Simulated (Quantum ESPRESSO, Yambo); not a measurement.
# HfS2 (1T monolayer): a self-consistent loop beyond G0W0, cycle by cycle, part 2 of 2

Aim: iterate the self-energy on HfS2 (1T monolayer) and follow the gap from cycle to cycle.

Quantum ESPRESSO 7.5 and Yambo 5.3.0; PBE and many-body steps on it, plane waves. Known limits of the many-body steps: not at the basis limit; no spin-orbit coupling.

So far. Step 4 (G0W0): The gap on the mesh goes from 1.35 eV to 3.01 eV, a correction of +1.66 eV. Step 5 (evGW0, cycle 1): Against G0W0 in Yambo (6×6×1 mesh, 81 bands, screening to 95.2 eV, Godby-Needs plasmon pole), the gap moves by +0.264 eV.

## 6. evGW0, cycle 2

Level of this step: evGW0 on PBE, plane waves, norm-conserving pseudopotentials (Yambo).

The corrected levels of the last cycle go back in.

gw4.in reads:

```
HF_and_locXC
gw0
dyson
ppa
em1d
rim_cut
rim_w
RandQpts= 3000000
RandGvec= 100 RL
CUTGeo= "slab z"
RandGvecW= 9 RL
EXXRLvcs= 50 Ry
VXCRLvcs= 200 Ry
Chimod= "HARTREE"
% BndsRnXp
 1 | 81 |
%
NGsBlkXp= 7 Ry
% LongDrXp
 1 | 1 | 0 |
%
% GbndRnge
 1 | 81 |
%
DysSolver= "n"
ExtendOut
PPAPntXp= 27.21138 eV
% QPkrange
 1 | 7 | 5 | 17 |
%
GfnQPdb= "E < ./gw3_fix/ndb.QP"
```

Launch:

```bash
$ OMP_NUM_THREADS=2 mpirun -n 4 yambo -F gw4.in -J gw4,gw1_W -C gw4 > gw4.log
```

The log of the run:

```text
 Yambo, version 5.3.0

 [02] CORE Variables Setup
 =========================

  [... cell, symmetries and grids as in the set-up ...]

  [02.05] Energies & Occupations
  ==============================

  [X] === General ===
  [X] Electronic Temperature                        :  0.000000  0.000000 [eV K]
  [X] Bosonic    Temperature                        :  0.000000  0.000000 [eV K]
  [X] Finite Temperature mode                       : no
  [X] El. density                                   :  0.12974E+24 [cm-3]
[...]
Sx RL components                                 :   7491

  QP @ state[ 1 ] K range                          :   1   7
  QP @ state[ 1 ] b range                          :   5  17
  GF energies kind                                 : Perdew, Burke & Ernzerhof(X)+Perdew, Burke & Ernzerhof(C)+ E < ./gw2/ndb.QP + @E Fit+ E < ./gw3_fix/
  GF WF`s kind                                     : Perdew, Burke & Ernzerhof(X)+Perdew, Burke & Ernzerhof(C)
  Xs energies kind                                 : Perdew, Burke & Ernzerhof(X)+Perdew, Burke & Ernzerhof(C)
  Xs WF`s kind                                     : Perdew, Burke & Ernzerhof(X)+Perdew, Burke & Ernzerhof(C)

 [16] Game Over & Game summary
```

This step gave:

* quasiparticle gap on the mesh: 3.310 eV
* gap of the density functional on the mesh: 1.346 eV
* k of the valence top: 0, 0, 0
* k of the conduction bottom: 0, -0.5, 0
* least direct quasiparticle gap on the computed points: 4.401 eV

Against the cycle before, the gap moves by +0.040 eV.

The program's own table gives 3.665 eV, which is too large where the input levels are shifted: this version takes Σc at the unshifted level E₀, yet steps from the shifted one. The value above is the Newton step from E₀, E₀ + Z(Σc + Σx − Vxc), rebuilt from the printed columns.

## 7. evGW0, cycle 3

gw5.in, as its differences from gw4.in of step 6:

```diff
@@ -30,2 +30,2 @@
 %
-GfnQPdb= "E < ./gw3_fix/ndb.QP"
+GfnQPdb= "E < ./gw4_fix/ndb.QP"
```

Launch:

```bash
$ OMP_NUM_THREADS=2 mpirun -n 4 yambo -F gw5.in -J gw5,gw1_W -C gw5 > gw5.log
```

The log of the run:

```text
 Yambo, version 5.3.0

 [02] CORE Variables Setup
 =========================

  [... cell, symmetries and grids as in the set-up ...]

  [02.05] Energies & Occupations
  ==============================

  [X] === General ===
  [X] Electronic Temperature                        :  0.000000  0.000000 [eV K]
  [X] Bosonic    Temperature                        :  0.000000  0.000000 [eV K]
  [X] Finite Temperature mode                       : no
  [X] El. density                                   :  0.12974E+24 [cm-3]
[...]
Sx RL components                                 :   7491

  QP @ state[ 1 ] K range                          :   1   7
  QP @ state[ 1 ] b range                          :   5  17
  GF energies kind                                 : Perdew, Burke & Ernzerhof(X)+Perdew, Burke & Ernzerhof(C)+ E < ./gw2/ndb.QP + @E Fit+ E < ./gw3_fix/
  GF WF`s kind                                     : Perdew, Burke & Ernzerhof(X)+Perdew, Burke & Ernzerhof(C)
  Xs energies kind                                 : Perdew, Burke & Ernzerhof(X)+Perdew, Burke & Ernzerhof(C)
  Xs WF`s kind                                     : Perdew, Burke & Ernzerhof(X)+Perdew, Burke & Ernzerhof(C)

 [16] Game Over & Game summary
```

This step gave:

| Quantity | Value |
| --- | --- |
| quasiparticle gap on the mesh | 3.315 eV |
| gap of the density functional on the mesh | 1.346 eV |
| k of the valence top | 0, 0, 0 |
| k of the conduction bottom | 0, -0.5, 0 |
| least direct quasiparticle gap on the computed points | 4.408 eV |

Against the cycle before, the gap moves by +0.006 eV.

The program's own table gives 3.677 eV, which is too large where the input levels are shifted: this version takes Σc at the unshifted level E₀, yet steps from the shifted one. The value above is the Newton step from E₀, E₀ + Z(Σc + Σx − Vxc), rebuilt from the printed columns.

## 8. evGW, cycle 1

This step: evGW on PBE, plane waves, norm-conserving pseudopotentials.

gw6.in, as its differences from gw5.in of step 7:

```diff
@@ -30,2 +30,3 @@
 %
-GfnQPdb= "E < ./gw4_fix/ndb.QP"
+GfnQPdb= "E < ./gw2/ndb.QP"
+XfnQPdb= "E < ./gw2/ndb.QP"
```

Launch:

```bash
$ OMP_NUM_THREADS=2 mpirun -n 4 yambo -F gw6.in -J gw6 -C gw6 > gw6.log
```

The log of the run:

```text
 Yambo, version 5.3.0

 [02] CORE Variables Setup
 =========================

  [... cell, symmetries and grids as in the set-up ...]

  [02.05] Energies & Occupations
  ==============================

  [X] === General ===
  [X] Electronic Temperature                        :  0.000000  0.000000 [eV K]
  [X] Bosonic    Temperature                        :  0.000000  0.000000 [eV K]
  [X] Finite Temperature mode                       : no
  [X] El. density                                   :  0.12974E+24 [cm-3]
[...]
Sx RL components                                 :   7491

  QP @ state[ 1 ] K range                          :   1   7
  QP @ state[ 1 ] b range                          :   5  17
  GF energies kind                                 : Perdew, Burke & Ernzerhof(X)+Perdew, Burke & Ernzerhof(C)+ E < ./gw2/ndb.QP + @E Fit
  GF WF`s kind                                     : Perdew, Burke & Ernzerhof(X)+Perdew, Burke & Ernzerhof(C)
  Xs energies kind                                 : Perdew, Burke & Ernzerhof(X)+Perdew, Burke & Ernzerhof(C)
  Xs WF`s kind                                     : Perdew, Burke & Ernzerhof(X)+Perdew, Burke & Ernzerhof(C)

 [18] Game Over & Game summary
```

Numbers from this step:

| Item | Value |
| --- | --- |
| quasiparticle gap on the mesh | 3.637 eV |
| gap of the density functional on the mesh | 1.346 eV |
| k of the valence top | 0, 0, 0 |
| k of the conduction bottom | 0, -0.5, 0 |
| least direct quasiparticle gap on the computed points | 4.756 eV |

Against G0W0 in Yambo (6×6×1 mesh, 81 bands, screening to 95.2 eV, Godby-Needs plasmon pole), the gap moves by +0.631 eV.

The program's own table gives 3.905 eV, which is too large where the input levels are shifted: this version takes Σc at the unshifted level E₀, yet steps from the shifted one. The value above is the Newton step from E₀, E₀ + Z(Σc + Σx − Vxc), rebuilt from the printed columns.

## 9. evGW, cycle 2

gw7.in, as its differences from gw6.in of step 8:

```diff
@@ -30,3 +30,3 @@
 %
-GfnQPdb= "E < ./gw2/ndb.QP"
-XfnQPdb= "E < ./gw2/ndb.QP"
+GfnQPdb= "E < ./gw6_fix/ndb.QP"
+XfnQPdb= "E < ./gw6_fix/ndb.QP"
```

Launch:

```bash
$ OMP_NUM_THREADS=2 mpirun -n 4 yambo -F gw7.in -J gw7 -C gw7 > gw7.log
```

The log of the run:

```text
 Yambo, version 5.3.0

 [02] CORE Variables Setup
 =========================

  [... cell, symmetries and grids as in the set-up ...]

  [02.05] Energies & Occupations
  ==============================

  [X] === General ===
  [X] Electronic Temperature                        :  0.000000  0.000000 [eV K]
  [X] Bosonic    Temperature                        :  0.000000  0.000000 [eV K]
  [X] Finite Temperature mode                       : no
  [X] El. density                                   :  0.12974E+24 [cm-3]
[...]
Sx RL components                                 :   7491

  QP @ state[ 1 ] K range                          :   1   7
  QP @ state[ 1 ] b range                          :   5  17
  GF energies kind                                 : Perdew, Burke & Ernzerhof(X)+Perdew, Burke & Ernzerhof(C)+ E < ./gw2/ndb.QP + @E Fit+ E < ./gw6_fix/
  GF WF`s kind                                     : Perdew, Burke & Ernzerhof(X)+Perdew, Burke & Ernzerhof(C)
  Xs energies kind                                 : Perdew, Burke & Ernzerhof(X)+Perdew, Burke & Ernzerhof(C)
  Xs WF`s kind                                     : Perdew, Burke & Ernzerhof(X)+Perdew, Burke & Ernzerhof(C)

 [18] Game Over & Game summary
```

This step gave:

| Quantity | Value |
| --- | --- |
| quasiparticle gap on the mesh | 3.834 eV |
| gap of the density functional on the mesh | 1.346 eV |
| k of the valence top | 0, 0, 0 |
| k of the conduction bottom | 0, -0.5, 0 |
| least direct quasiparticle gap on the computed points | 4.982 eV |

Against the cycle before, the gap moves by +0.197 eV.

The program's own table gives 4.168 eV, which is too large where the input levels are shifted: this version takes Σc at the unshifted level E₀, yet steps from the shifted one. The value above is the Newton step from E₀, E₀ + Z(Σc + Σx − Vxc), rebuilt from the printed columns.

## 10. evGW, cycle 3

gw8.in, as its differences from gw7.in of step 9:

```diff
@@ -30,3 +30,3 @@
 %
-GfnQPdb= "E < ./gw6_fix/ndb.QP"
-XfnQPdb= "E < ./gw6_fix/ndb.QP"
+GfnQPdb= "E < ./gw7_fix/ndb.QP"
+XfnQPdb= "E < ./gw7_fix/ndb.QP"
```

Launch:

```bash
$ OMP_NUM_THREADS=2 mpirun -n 4 yambo -F gw8.in -J gw8 -C gw8 > gw8.log
```

The log of the run:

```text
 Yambo, version 5.3.0

 [02] CORE Variables Setup
 =========================

  [... cell, symmetries and grids as in the set-up ...]

  [02.05] Energies & Occupations
  ==============================

  [X] === General ===
  [X] Electronic Temperature                        :  0.000000  0.000000 [eV K]
  [X] Bosonic    Temperature                        :  0.000000  0.000000 [eV K]
  [X] Finite Temperature mode                       : no
  [X] El. density                                   :  0.12974E+24 [cm-3]
[...]
Sx RL components                                 :   7491

  QP @ state[ 1 ] K range                          :   1   7
  QP @ state[ 1 ] b range                          :   5  17
  GF energies kind                                 : Perdew, Burke & Ernzerhof(X)+Perdew, Burke & Ernzerhof(C)+ E < ./gw2/ndb.QP + @E Fit+ E < ./gw6_fix/
  GF WF`s kind                                     : Perdew, Burke & Ernzerhof(X)+Perdew, Burke & Ernzerhof(C)
  Xs energies kind                                 : Perdew, Burke & Ernzerhof(X)+Perdew, Burke & Ernzerhof(C)
  Xs WF`s kind                                     : Perdew, Burke & Ernzerhof(X)+Perdew, Burke & Ernzerhof(C)

 [18] Game Over & Game summary
```

This step gave:

- quasiparticle gap on the mesh: 3.893 eV
- gap of the density functional on the mesh: 1.346 eV
- k of the valence top: 0, 0, 0
- k of the conduction bottom: 0, -0.5, 0
- least direct quasiparticle gap on the computed points: 5.049 eV

Against the cycle before, the gap moves by +0.059 eV.

The program's own table gives 4.244 eV, which is too large where the input levels are shifted: this version takes Σc at the unshifted level E₀, yet steps from the shifted one. The value above is the Newton step from E₀, E₀ + Z(Σc + Σx − Vxc), rebuilt from the printed columns.

## 11. evGW, cycle 4

gw9.in, as its differences from gw8.in of step 10:

```diff
@@ -30,3 +30,3 @@
 %
-GfnQPdb= "E < ./gw7_fix/ndb.QP"
-XfnQPdb= "E < ./gw7_fix/ndb.QP"
+GfnQPdb= "E < ./gw8_fix/ndb.QP"
+XfnQPdb= "E < ./gw8_fix/ndb.QP"
```

Launch:

```bash
$ OMP_NUM_THREADS=2 mpirun -n 4 yambo -F gw9.in -J gw9 -C gw9 > gw9.log
```

The log of the run:

```text
 Yambo, version 5.3.0

 [02] CORE Variables Setup
 =========================

  [... cell, symmetries and grids as in the set-up ...]

  [02.05] Energies & Occupations
  ==============================

  [X] === General ===
  [X] Electronic Temperature                        :  0.000000  0.000000 [eV K]
  [X] Bosonic    Temperature                        :  0.000000  0.000000 [eV K]
  [X] Finite Temperature mode                       : no
  [X] El. density                                   :  0.12974E+24 [cm-3]
[...]
Sx RL components                                 :   7491

  QP @ state[ 1 ] K range                          :   1   7
  QP @ state[ 1 ] b range                          :   5  17
  GF energies kind                                 : Perdew, Burke & Ernzerhof(X)+Perdew, Burke & Ernzerhof(C)+ E < ./gw2/ndb.QP + @E Fit+ E < ./gw6_fix/
  GF WF`s kind                                     : Perdew, Burke & Ernzerhof(X)+Perdew, Burke & Ernzerhof(C)
  Xs energies kind                                 : Perdew, Burke & Ernzerhof(X)+Perdew, Burke & Ernzerhof(C)
  Xs WF`s kind                                     : Perdew, Burke & Ernzerhof(X)+Perdew, Burke & Ernzerhof(C)

 [18] Game Over & Game summary
```

This step gave:

```
quasiparticle gap on the mesh                         : 3.911 eV
gap of the density functional on the mesh             : 1.346 eV
k of the valence top                                  : 0, 0, 0
k of the conduction bottom                            : 0, -0.5, 0
least direct quasiparticle gap on the computed points : 5.069 eV
```

Against the cycle before, the gap moves by +0.018 eV.

The program's own table gives 4.268 eV, which is too large where the input levels are shifted: this version takes Σc at the unshifted level E₀, yet steps from the shifted one. The value above is the Newton step from E₀, E₀ + Z(Σc + Σx − Vxc), rebuilt from the printed columns.

## 12. evGW, cycle 5

gw10.in, as its differences from gw9.in of step 11:

```diff
@@ -30,3 +30,3 @@
 %
-GfnQPdb= "E < ./gw8_fix/ndb.QP"
-XfnQPdb= "E < ./gw8_fix/ndb.QP"
+GfnQPdb= "E < ./gw9_fix/ndb.QP"
+XfnQPdb= "E < ./gw9_fix/ndb.QP"
```

Launch:

```bash
$ OMP_NUM_THREADS=2 mpirun -n 4 yambo -F gw10.in -J gw10 -C gw10 > gw10.log
```

The log of the run:

```text
 Yambo, version 5.3.0

 [02] CORE Variables Setup
 =========================

  [... cell, symmetries and grids as in the set-up ...]

  [02.05] Energies & Occupations
  ==============================

  [X] === General ===
  [X] Electronic Temperature                        :  0.000000  0.000000 [eV K]
  [X] Bosonic    Temperature                        :  0.000000  0.000000 [eV K]
  [X] Finite Temperature mode                       : no
  [X] El. density                                   :  0.12974E+24 [cm-3]
[...]
Sx RL components                                 :   7491

  QP @ state[ 1 ] K range                          :   1   7
  QP @ state[ 1 ] b range                          :   5  17
  GF energies kind                                 : Perdew, Burke & Ernzerhof(X)+Perdew, Burke & Ernzerhof(C)+ E < ./gw2/ndb.QP + @E Fit+ E < ./gw6_fix/
  GF WF`s kind                                     : Perdew, Burke & Ernzerhof(X)+Perdew, Burke & Ernzerhof(C)
  Xs energies kind                                 : Perdew, Burke & Ernzerhof(X)+Perdew, Burke & Ernzerhof(C)
  Xs WF`s kind                                     : Perdew, Burke & Ernzerhof(X)+Perdew, Burke & Ernzerhof(C)

 [18] Game Over & Game summary
```

Numbers from this step:

```yaml
quasiparticle_gap_on_the_mesh: 3.916 eV
gap_of_the_density_functional_on_the_mesh: 1.346 eV
k_of_the_valence_top: 0, 0, 0
k_of_the_conduction_bottom: 0, -0.5, 0
least_direct_quasiparticle_gap_on_the_computed_points: 5.075 eV
```

Against the cycle before, the gap moves by +0.005 eV.

The program's own table gives 4.274 eV, which is too large where the input levels are shifted: this version takes Σc at the unshifted level E₀, yet steps from the shifted one. The value above is the Newton step from E₀, E₀ + Z(Σc + Σx − Vxc), rebuilt from the printed columns.

## 13. Side by side

```csv
run,mesh,bands,screening cutoff (eV),DFT gap (eV),gap on the mesh (eV),direct (eV)
G0W0,6×6×1,81,95.2,1.346,3.006,4.026
"evGW0, cycle 1",6×6×1,81,95.2,1.346,3.270,4.351
"evGW0, cycle 2",6×6×1,81,95.2,1.346,3.310,4.401
"evGW0, cycle 3",6×6×1,81,95.2,1.346,3.315,4.408
"evGW, cycle 1",6×6×1,81,95.2,1.346,3.637,4.756
"evGW, cycle 2",6×6×1,81,95.2,1.346,3.834,4.982
"evGW, cycle 3",6×6×1,81,95.2,1.346,3.893,5.049
"evGW, cycle 4",6×6×1,81,95.2,1.346,3.911,5.069
"evGW, cycle 5",6×6×1,81,95.2,1.346,3.916,5.075
```

## 14. What came out

| Item | Value |
| --- | --- |
| G0W0 | 3.006 eV |
| evGW0, cycle 1 | 3.270 eV |
| evGW0, cycle 2 | 3.310 eV |
| evGW0, cycle 3 | 3.315 eV |
| evGW, cycle 1 | 3.637 eV |
| evGW, cycle 2 | 3.834 eV |
| evGW, cycle 3 | 3.893 eV |
| evGW, cycle 4 | 3.911 eV |
| evGW, cycle 5 | 3.916 eV |
| known limits | not at the basis limit; no spin-orbit coupling |

**Reading.** evGW0 ends at 3.32 eV, +0.31 eV from G0W0, after 3 cycles; the last moved the gap by 0.006 eV. evGW ends at 3.92 eV, +0.91 eV from G0W0, after 5 cycles; the last moved the gap by 0.005 eV. Bands and cutoff are finite, so the gap is not at the basis limit. The miss can reach some tenths of an eV and take either sign; the mesh is an error of its own. The many-body steps are scalar-relativistic: spin-orbit coupling is not in them.

[Paths, hosts, dates, memory and timing lines, banners, echoed tables and standing remarks are left out of the program output.]

[Logs are printed without paths, hosts, clocks, repeated set-up lines and the standing remarks that a program may print on its own settings, such as how far it seeks lower states.]

[Runs of the session that timed out or met a known fault of the program may be left out.]

[Hosts, paths, dates, database ids (printed as entryN), source tags and the programs' standing remarks are cut or masked in the printed files.]
